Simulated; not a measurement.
# What other settings do to the phonons of F-terminated Sn(111) slab, 1 bilayer, part 2 of 2

Which inputs matter for the phonons of F-terminated Sn(111) slab, 1 bilayer, and which break the run?

DFT PBE, scalar-relativistic, plane waves, PAW; PAW set soft_1.

So far, highest frequency on the path or at a solved wavevector (cm⁻¹): step 3 (response at finite wavevector) 579.

### 5. Test: Fermi-Dirac smearing 0.25 eV

The change under test: Fermi-Dirac smearing 0.25 eV. Smearing changes how the states near the Fermi level or the gap screen a displacement. Against the base run the input also has a 2×2×1 q mesh.

This step: DFT PBE, scalar-relativistic, plane waves, PAW; PAW set soft_1.

input.yaml reads:

```yaml
crystal:
  lattice:
    - [5.021085434, 0.0, 0.0]
    - [-2.510542717, 4.3483875404, 0.0]
    - [0.0, 0.0, 33.473511648]
  atoms:
    - { symbol: F, position: [0.0, 0.0, 0.1998635553] }
    - { symbol: F, position: [0.3333333333, 0.6666666667, 0.3329980753] }
    - { symbol: Sn, position: [0.0, 0.0, 0.2585052223] }
    - { symbol: Sn, position: [0.3333333333, 0.6666666667, 0.2743564083] }
  periodic: [true, true, false]
kpoints:
  mp_grid: { grid: [12, 12, 1] }
hamiltonian:
  xc: pbe
  pseudopotentials: { kind: paw, paw: { folder: soft_1 } }
scf:
  occupations: { method: fermi_dirac, width: 0.25 }
output:
  eigenvalues: true
phonons:
  method: dfpt
  qmesh: [2, 2, 1]
  temperatures: { t_max: 1000, t_step: 50 }
  qpath:
    path:
      - [0.0, 0.0, 0.0]
      - [0.5, 0.0, 0.0]
      - [0.33333333, 0.33333333, 0.0]
      - [0.0, 0.0, 0.0]
    npoints: 10
  dielectric: false
```

The run is started by

```console
> dft run input.yaml --threads 4 --pin off --max-ram 16384MiB --backend cpu --events-out ev --progress --plain --runs-dir out
```

Numbers of over 12 decimals in the logs are rounded to 6 here.

The log of the run:

```text
Warning: crystal.symmetry: narrowed to the stabiliser of the run's FFT grids — unitary ops 12 → 6. A phonons.method: dfpt run fills in the rows of the dynamical matrix that it does not solve by its symmetry operations, which is exact only for operations that map its FFT grids onto themselves: filled in by any other, the frequencies could depend on the order in which like atoms are typed, or, by more than the grids' own error, on where the crystal sits among the grids' points. Excluded: 6 operations. The run can therefore solve more perturbations, solve them on more k-points, or both, and cost more. [rest of the remark cut]
band count auto-derived: 32 (N_el = 42.0; filled up to band 21; 26 by the electrons, moments and atoms)
Engine: dft, aarch64-unknown-linux-gnu
Pseudopotentials: kind: paw
Pseudopotential: F, paw, valence charge 7, recommended cutoff 420 eV (normal), soft_1/F.paw
Pseudopotential: Sn, paw, valence charge 14, recommended cutoff 420 eV (normal), soft_1/Sn.paw
Functional definition: PBE
  parameter kappa = 0.804
  parameter beta = 0.066725
  exchange = pbe_x(kappa = kappa, mu = beta*pi^2/3)
  correlation = pbe_c(beta = beta)
Crystal: 4 atoms, lattice volume = 730.848 Å³
Basis set: ecut = 420 eV, 14397 PW (Γ), exchange–correlation on 72×72×450 points (8 copies of the dense FFT grid, shifted against one another)
Bands: 32, of which v1, the nominal top of the filled ones, is band 21 counted from 1 (20 counted from 0)
Symmetry: 12 space group operations
k-points: 19 of 144 (irreducible under 6 space group operations, time reversal used)
Non-local potential: F, projectors of the file, l = 0: 2, l = 1: 2, l = 2: 1
Non-local potential: Sn, projectors of the file, l = 0: 2, l = 1: 2, l = 2: 2, l = 3: 1
PAW form: soft (Blöchl's): semilocal exchange-correlation on the pseudo side does not see the compensation charge
PAW one-centre angular grid: F, 110 points (default); XC on 64 Gauss nodes
PAW one-centre angular grid: Sn, 590 points (default); XC on 64 Gauss nodes
Initial density: superposition of atomic densities (neutral atoms: chi_scale 0, normalization atom)
Initial wavefunctions: pseudopotential atomic-orbital guess
Functional: x = pbe(κ = 0.804, μ = 0.219515), c = pbe(β = 0.066725)
SCF iter   1: F=—  HF=-13667.595714 eV  |F-HF|=—  |Δ(HF+E_count)|=         —  Δρ=3.12e-2  dr2=8.02e0  ethr=3.10e-3  ⟨swp⟩=11.0  Hψ=3901  notcnv=0
preconditioner: auto → LDOS  [metal: Δε(μ)=0.520 eV  Ē_g=11.515 eV  σ=0.250 eV  W_gap=0.48  n_scr=72 (ndim 8)  ℏωp=5.8 eV  f_vac=0.814  D(μ)=0.35/eV (n_scr^D=2)  β→1.0]
SCF iter   2: F=—  HF=-13676.433708 eV  |F-HF|=—  |Δ(HF+E_count)|=    8.84e0  Δρ=1.11e-1  dr2=9.51e1  ethr=3.10e-3  ⟨swp⟩=8.8  Hψ=2710  notcnv=0  defer=7  recentre
SCF iter   3: F=—  HF=-13665.836526 eV  |F-HF|=—  |Δ(HF+E_count)|=    1.06e1  Δρ=1.43e-2  dr2=2.20e0  ethr=3.10e-3  ⟨swp⟩=7.9  Hψ=2572  notcnv=0
SCF iter   4: F=—  HF=-13665.221773 eV  |F-HF|=—  |Δ(HF+E_count)|=   6.15e-1  Δρ=3.31e-3  dr2=8.09e-2  ethr=3.10e-3  ⟨swp⟩=4.7  Hψ=1370  notcnv=0  defer=4
SCF iter   5: F=—  HF=-13665.191145 eV  |F-HF|=—  |Δ(HF+E_count)|=   3.06e-2  Δρ=5.22e-4  dr2=2.09e-3  ethr=1.93e-4  ⟨swp⟩=3.7  Hψ=1448  notcnv=0  defer=4
SCF iter   6: F=—  HF=-13665.190397 eV  |F-HF|=—  |Δ(HF+E_count)|=   7.49e-4  Δρ=2.09e-4  dr2=2.82e-4  ethr=4.98e-6  ⟨swp⟩=3.1  Hψ=1183  notcnv=0  defer=4
SCF iter   7: F=—  HF=-13665.190362 eV  |F-HF|=—  |Δ(HF+E_count)|=   3.52e-5  Δρ=5.94e-5  dr2=4.07e-5  ethr=6.71e-7  ⟨swp⟩=3.0  Hψ=1138  notcnv=0  defer=4
SCF iter   8: F=—  HF=-13665.190356 eV  |F-HF|=—  |Δ(HF+E_count)|=   5.89e-6  Δρ=1.41e-5  dr2=4.64e-6  ethr=9.69e-8  ⟨swp⟩=2.6  Hψ=946  notcnv=0  defer=4
SCF iter   9: F=—  HF=-13665.190353 eV  |F-HF|=—  |Δ(HF+E_count)|=   2.35e-6  Δρ=7.35e-6  dr2=3.99e-7  ethr=1.10e-8  ⟨swp⟩=3.0  Hψ=1015  notcnv=0  defer=4
SCF iter  10: F=—  HF=-13665.190276 eV  |F-HF|=—  |Δ(HF+E_count)|=   7.76e-5  Δρ=1.11e-6  dr2=1.19e-8  ethr=9.50e-10  ⟨swp⟩=3.1  Hψ=1121  notcnv=0  defer=6
SCF iter  11: F=—  HF=-13665.190276 eV  |F-HF|=—  |Δ(HF+E_count)|=   7.78e-9  Δρ=2.79e-7  dr2=3.02e-10  ethr=2.84e-11  ⟨swp⟩=3.7  Hψ=1215  notcnv=0  defer=6
SCF iter  12: F=-13665.190276 eV  HF=-13665.190276 eV  |F-HF|=7.82e-11  |Δ(HF+E_count)|=   6.80e-9  Δρ=3.93e-8  dr2=8.66e-12  ethr=1.00e-12  ⟨swp⟩=30.8  Hψ=6878  notcnv=0
the search or the solves at the SCF's close seem to have found levels that the self-consistency loop had missed (the run counts 1). By its estimate they hold under 1e-12 electrons; where the run keeps them, the occupations were computed again with them
SCF 1 converged in 12 iterations: F = -13665.190276 eV  dr2 = 8.66e-12
[...]
NSCF: frozen V_eff on 19 k-points
NSCF: frozen V_eff on 43 k-points
DFPT response loops at q = (0, 0, 0) (fractional): preconditioner auto → none (partly filled bands, converged f_vac=0.832); β = 0.50; Broyden in place of MSR1
NSCF: frozen V_eff on 86 k-points
DFPT response loops at q = (0, -0.5, 0) (fractional): mixed as the last ones told, above
```

Run time: 5.9 min. Hardware: 4 threads of Arm Neoverse V1, shared host; peak memory 3.1 GiB.

The run was cut off at the time limit after its SCF cycle had converged; no result of it is taken.

The program's message: “Warning: r”

### 6. What came out

* highest optical mode at the zone centre (no LO-TO term), base: 579 cm⁻¹
* lowest optical zone-centre mode, base: 53.2 cm⁻¹

With Raman by displacements the run was refused at the start: Raman tensors asked of finite displacements. With Fermi-Dirac smearing 0.25 eV the run was stopped at its time limit after 355 s, which says nothing on the setting. With no gap, or one that is small against the smearing, the frequencies hang on the k mesh and the smearing, most of all near Kohn anomalies. In a sheet or slab the interpolated bending branch near Γ is rough, since the rotational sum rule isn't imposed. A semilocal functional can close a gap that the real compound would have, so the metallic treatment may be an artefact of the level. Spin-orbit coupling is left out, which can matter for the heavy elements here. A phonon run warned that its eigensolver left some bands unconverged in a pass. The starting cell was built on a prototype and not taken from a measurement. These are harmonic frequencies at zero temperature: anharmonic shifts, linewidths and thermal expansion are left out.

[Logs are printed without paths, hosts, clocks, repeated set-up lines and the standing remarks that a program may print on its own settings, such as how far it seeks lower states.]

[Hosts, paths, dates, database ids (printed as entryN), source tags and the programs' standing remarks are cut or masked in the printed files.]
